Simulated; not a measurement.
# What Li2TeH2O (built on the sites of a database entry of LiHO) distorts into, part 2 of 3

Which phase does Li2TeH2O (built on the sites of a database entry of LiHO) fall into along its unstable mode, and how much energy does it gain?

DFT PBEsol, scalar-relativistic, plane waves, PAW.

So far, highest frequency on the path or at a solved wavevector (cm⁻¹): step 2 (phonons on a q mesh) 3565. Also lowest frequency on the path (cm⁻¹): step 2 -314.

The structure was built from a prototype and need not be the compound's stable phase.

**4. The mode frozen in, largest atomic shift 0.22 Å**

The atoms are moved along the unstable eigenvector, the largest shift by 0.22 Å, with the cell fixed.

Input file input.yaml:

```yaml
crystal:
  lattice:
    - [4.244766006, 0.0, 0.0]
    - [0.0, 4.244766006, 0.0]
    - [0.0, 0.0, 4.2805578995]
  atoms:
    - { symbol: Li, position: [0.0, -0.0036844681, 0.1464530351] }
    - { symbol: Li, position: [0.5, 0.4990647813, 0.1464530351] }
    - { symbol: H, position: [0.0, 0.4923859875, 0.4478791557] }
    - { symbol: H, position: [0.5, -0.0518285342, 0.323172483] }
    - { symbol: O, position: [0.0, 0.496947956, 0.2185863985] }
    - { symbol: Te, position: [0.5, 0.0011035138, 0.7174558926] }
kpoints:
  mp_grid: { grid: [8, 8, 8] }
hamiltonian:
  xc: pbesol
scf:
  occupations: { method: gaussian, width: 0.01 }
output:
  forces: true
  stress: true
  eigenvalues: true
```

Run with:

```bash
dft run input.yaml --threads 8 --pin off --max-ram 14336MiB --backend cpu --events-out ev --progress --plain --runs-dir out
```

Numbers of over 12 decimals in the logs are rounded to 6 here.

Output:

```text
[...]
Crystal: 6 atoms, lattice volume = 77.127 Å³
Basis set: ecut = 420 eV, 1511 PW (Γ), exchange–correlation on 60×60×60 points (8 copies of the dense FFT grid, shifted against one another)
Bands: 21, of which v1, the nominal top of the filled ones, is band 15 counted from 1 (14 counted from 0)
Symmetry: 2 space group operations
[...]
k-points: 170 of 512 (time reversal used)
[...]
k-point 0: bands = [... 11 lower, 1.4297, 1.5405, 4.3089, 4.3768, 5.0838, 8.1787, 9.7328, 12.7321, ... 1 higher]
  k-point 1: bands = [... 11 lower, 1.4740, 1.5146, 4.3139, 4.3705, 5.8313, 8.3965, 9.6917, 11.8839, ... 1 higher]
  k-point 2: bands = [... 11 lower, 1.5865, 1.5936, 4.3048, 4.3502, 7.3021, 9.0286, 9.5978, 10.8736, ... 1 higher]
  k-point 169: bands = [... 11 lower, 1.7532, 1.7648, 2.4448, 2.4693, 9.3565, 9.7731, 9.9118, 11.7617, ... 1 higher]
[key lines of the parts left out:]
SCF converged after 7 iterations
Free energy (F): -7902.171939 eV
Fermi energy:    4.723774 eV
P = ⅓ Tr σ = -0.1805 GPa (-1.805 kbar)
```

The job ended after 1.2 s (8 threads of AMD EPYC 9R45, shared host; peak memory 0.72 GiB).

This step gave:

- pressure: -0.1805 GPa
- gap on the k-mesh: 0.1994 eV
- energy from the undistorted cell: -1.018 meV/atom

The energy, extrapolated to zero smearing, is -1.02 meV/atom against the undistorted cell.

The run ends at a pressure of -0.18 GPa, with forces up to 0.22 eV/Å.

**5. Energy along the mode, all amplitudes (two of the runs are shown above)**

An imaginary frequency means negative curvature, so the energy should fall and then rise again as anharmonic terms take over.

This step gave:

```
depth at the lowest point sampled  : 1.018 meV/atom
largest atomic shift at that point : 0.22 Å
```

Table of energy from the parent by largest atomic shift:

| largest atomic shift (Å) | energy from the parent (meV/atom) |
| --- | --- |
| 0.000 | 0 |
| 0.040 | -0.055 |
| 0.080 | -0.213 |
| 0.140 | -0.574 |
| 0.220 | -1.02 |
| 0.320 | -0.671 |
| 0.450 | 3.58 |
| 0.600 | 18.4 |

Displacement at unit largest shift by atom:

```csv
atom,x (Å),y (Å),z (Å),size
Li1,0.00,-0.07,0.00,0.07
Li2,0.00,-0.02,0.00,0.02
H3,0.00,-0.15,0.00,0.15
H4,0.00,-1.00,0.00,1.00
O5,0.00,-0.06,0.00,0.06
Te6,0.00,0.02,0.00,0.02
```

The lowest of the steps tried is at 0.22 Å, 1.02 meV/atom below the parent; the bottom of the well need not coincide with a step.

**6. Relaxing from the distorted cell**

Starting from the lowest point found, all atoms and the cell are let go, so that strain and other modes of the same symmetry can join in.

input.yaml: that of step 4 with these lines changed.

```diff
@@ -22 +22,6 @@
   eigenvalues: true
+relax:
+  adjacent_minimum: "off"
+  f_tol: 0.002
+  max_steps: 120
+  cell: { stress_tol: 0.03 }
```

Output:

```text
[...]
Crystal: 6 atoms, lattice volume = 77.127 Å³
Basis set: ecut = 420 eV, 1511 PW (Γ), exchange–correlation on 60×60×60 points (8 copies of the dense FFT grid, shifted against one another)
Bands: 21, of which v1, the nominal top of the filled ones, is band 15 counted from 1 (14 counted from 0)
Symmetry: 2 space group operations
[...]
k-points: 170 of 512 (time reversal used)
[...]
SCF iter   1: F=—  HF=-7902.186054 eV  |F-HF|=—  |Δ(HF+E_count)|=         —  Δρ=7.35e-3  dr2=3.92e-2  ethr=1.77e-3  ⟨swp⟩=7.0  Hψ=19798  notcnv=0
[...]
SCF iter   7: F=-7902.171939 eV  HF=-7902.171939 eV  |F-HF|=4.53e-8  |Δ(HF+E_count)|=   2.64e-7  Δρ=8.93e-6  dr2=6.76e-8  ethr=3.33e-10  ⟨swp⟩=10.1  Hψ=18305  notcnv=0
SCF 1 converged in 7 iterations: F = -7902.171939 eV  dr2 = 6.76e-8
[...]
relax step   1: F+E_penalty+E_count = -7902.17193924 eV  Δ(F+E_penalty+E_count) = +0.000e0 eV  max|allowed force component| = 1.602e-1 eV/Å  Δτ_max = 0.0000 Å  P = -0.180 GPa  Ω = 77.127 Å³  (7 SCF iters, dr2 threshold 1.00e-7 eV, accepted)
Crystal: 6 atoms, lattice volume = 76.849 Å³
Basis set: ecut = 420 eV, 1497 PW (Γ), exchange–correlation on 60×60×60 points (8 copies of the dense FFT grid, shifted against one another)
[...]
SCF iter   6: F=-7902.180254 eV  HF=-7902.180254 eV  |F-HF|=1.35e-7  |Δ(HF+E_count)|=   2.20e-6  Δρ=1.98e-5  dr2=2.55e-7  ethr=2.00e-9  ⟨swp⟩=4.2  Hψ=16076  notcnv=0
SCF 2 converged in 6 iterations: F = -7902.180254 eV  dr2 = 2.55e-7
relax step   2: F+E_penalty+E_count = -7902.18025392 eV  Δ(F+E_penalty+E_count) = -8.315e-3 eV  max|allowed force component| = 1.821e-1 eV/Å  Δτ_max = 0.1536 Å  P = +0.121 GPa  Ω = 76.849 Å³  energy of the carried Pulay correction = +4.260e-4 eV  (6 SCF iters, dr2 threshold 6.00e-7 eV, accepted)
Crystal: 6 atoms, lattice volume = 77.399 Å³
Basis set: ecut = 420 eV, 1503 PW (Γ), exchange–correlation on 60×60×60 points (8 copies of the dense FFT grid, shifted against one another)
[...]
SCF iter   5: F=-7902.197519 eV  HF=-7902.197519 eV  |F-HF|=9.05e-8  |Δ(HF+E_count)|=   2.07e-6  Δρ=2.10e-5  dr2=3.86e-7  ethr=2.00e-9  ⟨swp⟩=7.0  Hψ=16901  notcnv=0
SCF 3 converged in 5 iterations: F = -7902.197519 eV  dr2 = 3.86e-7
relax step   3: F+E_penalty+E_count = -7902.19751902 eV  Δ(F+E_penalty+E_count) = -1.727e-2 eV  max|allowed force component| = 9.029e-2 eV/Å  Δτ_max = 0.0990 Å  P = -0.077 GPa  Ω = 77.399 Å³  energy of the carried Pulay correction = -4.143e-4 eV  (5 SCF iters, dr2 threshold 6.00e-7 eV, accepted)
[... from here on, the SCF cycles and remarks between the steps are left out ...]
relax step   4: F+E_penalty+E_count = -7902.20625283 eV  Δ(F+E_penalty+E_count) = -8.734e-3 eV  max|allowed force component| = 4.378e-1 eV/Å  Δτ_max = 0.1701 Å  P = -0.498 GPa  Ω = 78.022 Å³  energy of the carried Pulay correction = -1.359e-3 eV  (7 SCF iters, dr2 threshold 5.10e-7 eV, accepted)
relax step   5: F+E_penalty+E_count = -7902.22075209 eV  Δ(F+E_penalty+E_count) = -1.450e-2 eV  max|allowed force component| = 9.848e-2 eV/Å  Δτ_max = 0.0766 Å  P = +0.213 GPa  Ω = 77.979 Å³  energy of the carried Pulay correction = -1.293e-3 eV  (6 SCF iters, dr2 threshold 6.00e-7 eV, accepted)
relax step   6: F+E_penalty+E_count = -7902.25242248 eV  Δ(F+E_penalty+E_count) = -3.167e-2 eV  max|allowed force component| = 1.352e-1 eV/Å  Δτ_max = 0.1967 Å  P = +0.089 GPa  Ω = 78.949 Å³  energy of the carried Pulay correction = -2.749e-3 eV  (7 SCF iters, dr2 threshold 6.00e-7 eV, accepted)
relax step   7: F+E_penalty+E_count = -7902.29117916 eV  Δ(F+E_penalty+E_count) = -3.876e-2 eV  max|allowed force component| = 4.715e-1 eV/Å  Δτ_max = 0.1969 Å  P = -0.348 GPa  Ω = 79.665 Å³  energy of the carried Pulay correction = -3.813e-3 eV  (7 SCF iters, dr2 threshold 6.00e-7 eV, accepted)
relax step   8: F+E_penalty+E_count = -7902.35766264 eV  Δ(F+E_penalty+E_count) = -6.648e-2 eV  max|allowed force component| = 2.926e-1 eV/Å  Δτ_max = 0.1950 Å  P = +0.185 GPa  Ω = 80.313 Å³  energy of the carried Pulay correction = -4.767e-3 eV  (6 SCF iters, dr2 threshold 6.00e-7 eV, accepted)
relax step   9: F+E_penalty+E_count = -7902.41778094 eV  Δ(F+E_penalty+E_count) = -6.012e-2 eV  max|allowed force component| = 4.632e-1 eV/Å  Δτ_max = 0.1951 Å  P = -0.575 GPa  Ω = 80.579 Å³  energy of the carried Pulay correction = -5.156e-3 eV  (6 SCF iters, dr2 threshold 6.00e-7 eV, accepted)
relax step  10: F+E_penalty+E_count = -7902.49969869 eV  Δ(F+E_penalty+E_count) = -8.192e-2 eV  max|allowed force component| = 2.629e-1 eV/Å  Δτ_max = 0.1947 Å  P = -0.383 GPa  Ω = 80.675 Å³  energy of the carried Pulay correction = -5.297e-3 eV  (6 SCF iters, dr2 threshold 6.00e-7 eV, accepted)
relax step  11: F+E_penalty+E_count = -7902.56477283 eV  Δ(F+E_penalty+E_count) = -6.507e-2 eV  max|allowed force component| = 1.864e-1 eV/Å  Δτ_max = 0.1949 Å  P = -0.322 GPa  Ω = 80.371 Å³  energy of the carried Pulay correction = -4.853e-3 eV  (7 SCF iters, dr2 threshold 6.00e-7 eV, accepted)
relax step  12: F+E_penalty+E_count = -7902.61666785 eV  Δ(F+E_penalty+E_count) = -5.190e-2 eV  max|allowed force component| = 9.024e-2 eV/Å  Δτ_max = 0.2000 Å  P = +0.210 GPa  Ω = 78.891 Å³  energy of the carried Pulay correction = -2.664e-3 eV  (7 SCF iters, dr2 threshold 6.00e-7 eV, accepted)
relax step  13: F+E_penalty+E_count = -7902.64169718 eV  Δ(F+E_penalty+E_count) = -2.503e-2 eV  max|allowed force component| = 1.538e-1 eV/Å  Δτ_max = 0.1137 Å  P = +0.000 GPa  Ω = 78.261 Å³  energy of the carried Pulay correction = -1.719e-3 eV  (7 SCF iters, dr2 threshold 6.00e-7 eV, accepted)
relax step  14: F+E_penalty+E_count = -7902.61151334 eV  Δ(F+E_penalty+E_count) = +3.018e-2 eV  max|allowed force component| = 7.052e-1 eV/Å  Δτ_max = 0.1913 Å  P = -1.345 GPa  Ω = 77.619 Å³  energy of the carried Pulay correction = -7.480e-4 eV  (8 SCF iters, dr2 threshold 6.00e-7 eV, rejected (line search))
relax step  15: F+E_penalty+E_count = -7902.64740311 eV  Δ(F+E_penalty+E_count) = -5.706e-3 eV  max|allowed force component| = 3.041e-1 eV/Å  Δτ_max = 0.0929 Å  P = +0.123 GPa  Ω = 77.912 Å³  energy of the carried Pulay correction = -1.192e-3 eV  (10 SCF iters, accepted)
relax step  16: F+E_penalty+E_count = -7902.65654741 eV  Δ(F+E_penalty+E_count) = -9.144e-3 eV  max|allowed force component| = 4.514e-2 eV/Å  Δτ_max = 0.1000 Å  P = +0.111 GPa  Ω = 77.592 Å³  energy of the carried Pulay correction = -7.077e-4 eV  (6 SCF iters, dr2 threshold 6.00e-7 eV, accepted)
relax step  17: F+E_penalty+E_count = -7902.65779286 eV  Δ(F+E_penalty+E_count) = -1.245e-3 eV  max|allowed force component| = 5.423e-2 eV/Å  Δτ_max = 0.0364 Å  P = -0.030 GPa  Ω = 77.664 Å³  energy of the carried Pulay correction = -8.165e-4 eV  (6 SCF iters, dr2 threshold 1.27e-7 eV, accepted)
relax step  18: F+E_penalty+E_count = -7902.65773107 eV  Δ(F+E_penalty+E_count) = +6.179e-5 eV  max|allowed force component| = 2.723e-2 eV/Å  Δτ_max = 0.0124 Å  P = -0.026 GPa  Ω = 77.671 Å³  energy of the carried Pulay correction = -8.275e-4 eV  (5 SCF iters, dr2 threshold 1.84e-7 eV, rejected (line search))
relax step  19: F+E_penalty+E_count = -7902.65794575 eV  Δ(F+E_penalty+E_count) = -1.529e-4 eV  max|allowed force component| = 1.121e-2 eV/Å  Δτ_max = 0.0062 Å  P = -0.000 GPa  Ω = 77.652 Å³  energy of the carried Pulay correction = -7.995e-4 eV  (8 SCF iters, accepted)
relax step  20: F+E_penalty+E_count = -7902.65793807 eV  Δ(F+E_penalty+E_count) = +7.681e-6 eV  max|allowed force component| = 1.265e-3 eV/Å  Δτ_max = 0.0025 Å  P = -0.001 GPa  Ω = 77.666 Å³  energy of the carried Pulay correction = -8.194e-4 eV  (5 SCF iters, dr2 threshold 7.86e-9 eV, accepted)
relax step  21: F+E_penalty+E_count = -7902.66795962 eV  Δ(F+E_penalty+E_count) = -1.002e-2 eV  max|allowed force component| = 1.229e-2 eV/Å  Δτ_max = 0.0000 Å  P = +0.146 GPa  Ω = 77.666 Å³  stress off target by 5.11e-1 GPa  SCF on the basis re-selected at this cell (its energy is not comparable with the rows above)  (7 SCF iters)
relax step  22: F+E_penalty+E_count = -7902.66907461 eV  Δ(F+E_penalty+E_count) = -1.115e-3 eV  max|allowed force component| = 1.469e-2 eV/Å  Δτ_max = 0.0140 Å  P = +0.125 GPa  Ω = 77.952 Å³  energy of the carried Pulay correction = -3.099e-4 eV  (5 SCF iters, dr2 threshold 6.00e-7 eV, accepted)
relax step  23: F+E_penalty+E_count = -7902.66888754 eV  Δ(F+E_penalty+E_count) = +1.871e-4 eV  max|allowed force component| = 2.125e-2 eV/Å  Δτ_max = 0.0117 Å  P = -0.001 GPa  Ω = 78.441 Å³  energy of the carried Pulay correction = -9.765e-4 eV  (6 SCF iters, dr2 threshold 1.65e-7 eV, accepted)
relax step  24: F+E_penalty+E_count = -7902.66896055 eV  Δ(F+E_penalty+E_count) = -7.302e-5 eV  max|allowed force component| = 3.094e-3 eV/Å  Δτ_max = 0.0101 Å  P = -0.001 GPa  Ω = 78.457 Å³  energy of the carried Pulay correction = -9.887e-4 eV  (6 SCF iters, dr2 threshold 2.82e-8 eV, accepted)
relax step  25: F+E_penalty+E_count = -7902.66895379 eV  Δ(F+E_penalty+E_count) = +6.765e-6 eV  max|allowed force component| = 1.602e-3 eV/Å  Δτ_max = 0.0011 Å  P = -0.000 GPa  Ω = 78.463 Å³  energy of the carried Pulay correction = -9.986e-4 eV  (6 SCF iters, dr2 threshold 5.98e-10 eV, accepted)
relax step  26: F+E_penalty+E_count = -7902.67013820 eV  Δ(F+E_penalty+E_count) = -1.184e-3 eV  max|allowed force component| = 1.656e-3 eV/Å  Δτ_max = 0.0000 Å  P = +0.001 GPa  Ω = 78.463 Å³  stress off target by 3.38e-2 GPa  SCF on the basis re-selected at this cell (its energy is not comparable with the rows above)  (6 SCF iters)
relax step  27: F+E_penalty+E_count = -7902.67010929 eV  Δ(F+E_penalty+E_count) = +2.891e-5 eV  max|allowed force component| = 5.070e-4 eV/Å  Δτ_max = 0.0013 Å  P = -0.001 GPa  Ω = 78.502 Å³  energy of the carried Pulay correction = -4.193e-5 eV  (6 SCF iters, dr2 threshold 2.86e-9 eV, accepted)
[...]
SCF iter   6: F=-7902.670153 eV  HF=-7902.670153 eV  |F-HF|=6.37e-12  |Δ(HF+E_count)|=  6.37e-12  Δρ=6.29e-8  dr2=2.73e-12  ethr=1.00e-12  ⟨swp⟩=5.9  Hψ=13725  notcnv=0
SCF 28 converged in 6 iterations: F = -7902.670153 eV  dr2 = 2.73e-12
relax step  28: F+E_penalty+E_count = -7902.67015336 eV  Δ(F+E_penalty+E_count) = -4.407e-5 eV  max|allowed force component| = 5.093e-4 eV/Å  Δτ_max = 0.0000 Å  P = -0.001 GPa  Ω = 78.502 Å³  stress off target by 9.22e-3 GPa  SCF on the basis re-selected at this cell (its energy is not comparable with the rows above)  (6 SCF iters)
[...]
SCF converged after 6 iterations
Free energy (F): -7902.670153 eV
[...]
Internal energy: -7902.670153 eV  (E = F + TS)
E sigma→0 (E₀):  -7902.670153 eV
Fermi energy:    5.185772 eV
[...]
--- Forces (eV/Å), atoms counted from 1 ---
  atom   1  Li     0.00000000     0.00039384     0.00018447
  atom   2  Li     0.00000000     0.00020970     0.00050967
  atom   3  H     -0.00000000    -0.00007274    -0.00039221
  atom   4  H      0.00000000     0.00013088     0.00028382
  atom   5  O      0.00000000    -0.00048653    -0.00045689
  atom   6  Te     0.00000000    -0.00017351    -0.00012649
  max |Σ_I F_I| component: 2.38e-6 eV/Å
--- Stress (GPa, compression-positive) ---
       -0.001388       0.000000       0.000000
        0.000000      -0.009183      -0.000819
        0.000000      -0.000819       0.007396
  P = ⅓ Tr σ = -0.0011 GPa (-0.011 kbar)
--- Band table (eV; the first three rows and the last of 170) ---
  k-point 0: bands = [... 11 lower, 1.0951, 2.3550, 3.0504, 4.6018, 5.3682, 7.6996, 8.7223, 12.8222, ... 2 higher]
  k-point 1: bands = [... 11 lower, 1.1278, 2.3140, 2.8241, 4.5762, 5.3786, 8.0966, 8.8610, 12.5811, ... 2 higher]
  k-point 2: bands = [... 11 lower, 1.2145, 2.1309, 2.4380, 4.5117, 5.3953, 8.8185, 9.5090, 11.8939, ... 2 higher]
  k-point 169: bands = [... 11 lower, 1.3974, 1.4054, 2.1277, 2.5522, 8.6281, 9.5551, 10.5670, 11.5177, ... 2 higher]
--- Relaxed structure (25 steps of the walk, 23 accepted, 3 SCFs on fresh bases) ---
  F+E_penalty+E_count = -7902.67015336 eV   max|allowed force component| = 5.093e-4 eV/Å   (the final SCF, on the basis selected at the relaxed cell)
  cell:  # Å, volume = 78.5023 Å³
    - [4.107539, 5.217527092806037e-19, 3.762268131769767e-17]
    - [5.217527092806037e-19, 4.014513, 0.00469953]
    - [3.79399160017778e-17, 0.00473916, 4.760674]
  atoms:
    - { symbol: Li, position: [-7.653705675028163e-18, 0.062130, 0.078091] }
    - { symbol: Li, position: [0.500000, 0.553712, 0.116115] }
    - { symbol: H, position: [-9.639661683947811e-18, 0.562854, 0.361779] }
    - { symbol: H, position: [0.500000, -0.364054, 0.651234] }
    - { symbol: O, position: [-7.027127121902527e-18, 0.561084, 0.155821] }
    - { symbol: Te, position: [0.500000, 0.058264, 0.636961] }
```

The job ended after 33 s (8 threads; peak memory 0.81 GiB).

Relaxation path (22 of 28):

| step | energy less that of the first step (eV) | largest force component (eV/Å) | pressure (GPa) | volume (Å³) |
| --- | --- | --- | --- | --- |
| 1 | 0.0000 | 0.1602 | -0.18 | 77.13 |
| 2 | -0.0083 | 0.1821 | 0.12 | 76.85 |
| 4 | -0.0343 | 0.4378 | -0.50 | 78.02 |
| 5 | -0.0488 | 0.0985 | 0.21 | 77.98 |
| 6 | -0.0805 | 0.1352 | 0.09 | 78.95 |
| 7 | -0.1192 | 0.4715 | -0.35 | 79.66 |
| 9 | -0.2458 | 0.4632 | -0.58 | 80.58 |
| 10 | -0.3278 | 0.2629 | -0.38 | 80.67 |
| 11 | -0.3928 | 0.1864 | -0.32 | 80.37 |
| 13 | -0.4698 | 0.1538 | 0.00 | 78.26 |
| 14 | -0.4396 | 0.7052 | -1.34 | 77.62 |
| 15 | -0.4755 | 0.3041 | 0.12 | 77.91 |
| 16 | -0.4846 | 0.0451 | 0.11 | 77.59 |
| 18 | -0.4858 | 0.0272 | -0.03 | 77.67 |
| 19 | -0.4860 | 0.0112 | 0.00 | 77.65 |
| 20 | -0.4860 | 0.0013 | 0.00 | 77.67 |
| 22 | -0.4971 | 0.0147 | 0.12 | 77.95 |
| 23 | -0.4969 | 0.0212 | 0.00 | 78.44 |
| 24 | -0.4970 | 0.0031 | 0.00 | 78.46 |
| 25 | -0.4970 | 0.0016 | 0.00 | 78.46 |
| 27 | -0.4982 | 0.0005 | 0.00 | 78.50 |
| 28* | -0.4982 | 0.0005 | 0.00 | 78.50 |

Relaxation steps marked * repeat the geometry before them on a plane-wave basis chosen anew for their cell, so energy and pressure can jump there. Other such steps can lie between the rows shown. Relaxation steps 14, 18 were tried and not accepted.

The run keeps the 2 symmetry operations that it works with, so distortions that break them were not tested.

```
     cell as run  before  after   change
           a (Å)   4.245  4.108   -3.2 %
           b (Å)   4.245  4.015   -5.4 %
           c (Å)   4.281  4.761  +11.2 %
           α (°)   90.00  89.88   -0.1 %
volume (Å³/atom)   12.85  13.08   +1.8 %
```

The atoms that moved most (Å, as changes of fractional coordinates times the final cell):

```
atom     dx      dy      dz  length
  H4  0.000  -1.252   1.560   2.000
  H3  0.000   0.282  -0.410   0.498
 Te6  0.000   0.229  -0.383   0.446
 Li1  0.000   0.264  -0.325   0.419
  O5  0.000   0.257  -0.299   0.394
 Li2  0.000   0.219  -0.144   0.262
```

This step gave:

| Item | Value |
| --- | --- |
| pressure | -0.001058 GPa |
| gap on the k-mesh | 0.3649 eV |
| volume per atom | 13.08 Å³ |

The distorted start has space group Pm; the relaxation ends in Pm.

**7. The new phase in its own primitive cell**

The relaxed structure is symmetrised, reduced to its primitive cell and relaxed tightly, as its phonons need.

Input file input.yaml:

```yaml
crystal:
  lattice:
    - [4.0145157849, 0.0, 0.0]
    - [0.0, 4.1075394274, 0.0]
    - [-0.0103121629, 0.0, 4.7606651468]
  atoms:
    - { symbol: Li, position: [0.9378701515, 0.0, 0.0780910121] }
    - { symbol: Li, position: [0.446287892, 0.5, 0.116114889] }
    - { symbol: H, position: [0.4371459124, 0.0, 0.3617788009] }
    - { symbol: H, position: [0.3640544075, 0.5, 0.6512336457] }
    - { symbol: O, position: [0.4389164092, 0.0, 0.1558209034] }
    - { symbol: Te, position: [0.941735991, 0.5, 0.636960749] }
kpoints:
  mp_grid: { grid: [8, 8, 6] }
hamiltonian:
  xc: pbesol
scf:
  occupations: { method: fixed }
output:
  forces: true
  stress: true
  eigenvalues: true
relax:
  adjacent_minimum: "off"
  f_tol: 0.001
  max_steps: 60
  cell: { stress_tol: 0.01 }
```

Output:

```text
[...]
Crystal: 6 atoms, lattice volume = 78.502 Å³
Basis set: ecut = 420 eV, 1547 PW (Γ), exchange–correlation on 54×60×64 points (8 copies of the dense FFT grid, shifted against one another)
Bands: 21, of which v1, the nominal top of the filled ones, is band 15 counted from 1 (14 counted from 0)
Symmetry: 2 space group operations
[...]
k-points: 130 of 384 (time reversal used)
[...]
cell:  # Å, volume = 78.5023 Å³
    - [4.0145157849, 0.0, 0.0]
    - [0.0, 4.1075394274, 0.0]
    - [-0.0103121629, 0.0, 4.7606651468]
  atoms:
    - { symbol: Li, position: [0.937870, 0.0, 0.0780910121] }
    - { symbol: Li, position: [0.446288, 0.5, 0.116115] }
    - { symbol: H, position: [0.4371459124, 0.0, 0.361779] }
    - { symbol: H, position: [0.3640544075, 0.5, 0.651234] }
    - { symbol: O, position: [0.4389164092, 0.0, 0.155821] }
    - { symbol: Te, position: [0.941735991, 0.5, 0.636961] }
[key lines of the parts left out:]
SCF converged after 7 iterations
Free energy (F): -7902.670113 eV
Fermi energy:    5.003435 eV
P = ⅓ Tr σ = -0.0006 GPa (-0.006 kbar)
```

The job ended after 2 s (8 threads; peak memory 0.71 GiB; 14 s of CPU time).

Little changed from the start: no atom moved by 0.005 Å and no cell edge by 0.1 %.

Numbers from this step:

```yaml
pressure: -6.38e-4 GPa
gap_on_the_k_mesh: 0.3648 eV
direct_gap_on_mesh: 0.7664 eV
```

The largest force component left is 0.49 meV/Å and the pressure is -0.001 GPa, within the tolerances set. The cell now holds 13.08 Å³/atom.

(Continued in part 3 of 3.)

[Logs are printed without paths, hosts, clocks, repeated set-up lines and the standing remarks that a program may print on its own settings, such as how far it seeks lower states.]

[Hosts, paths, dates, database ids (printed as entryN), source tags and the programs' standing remarks are cut or masked in the printed files.]
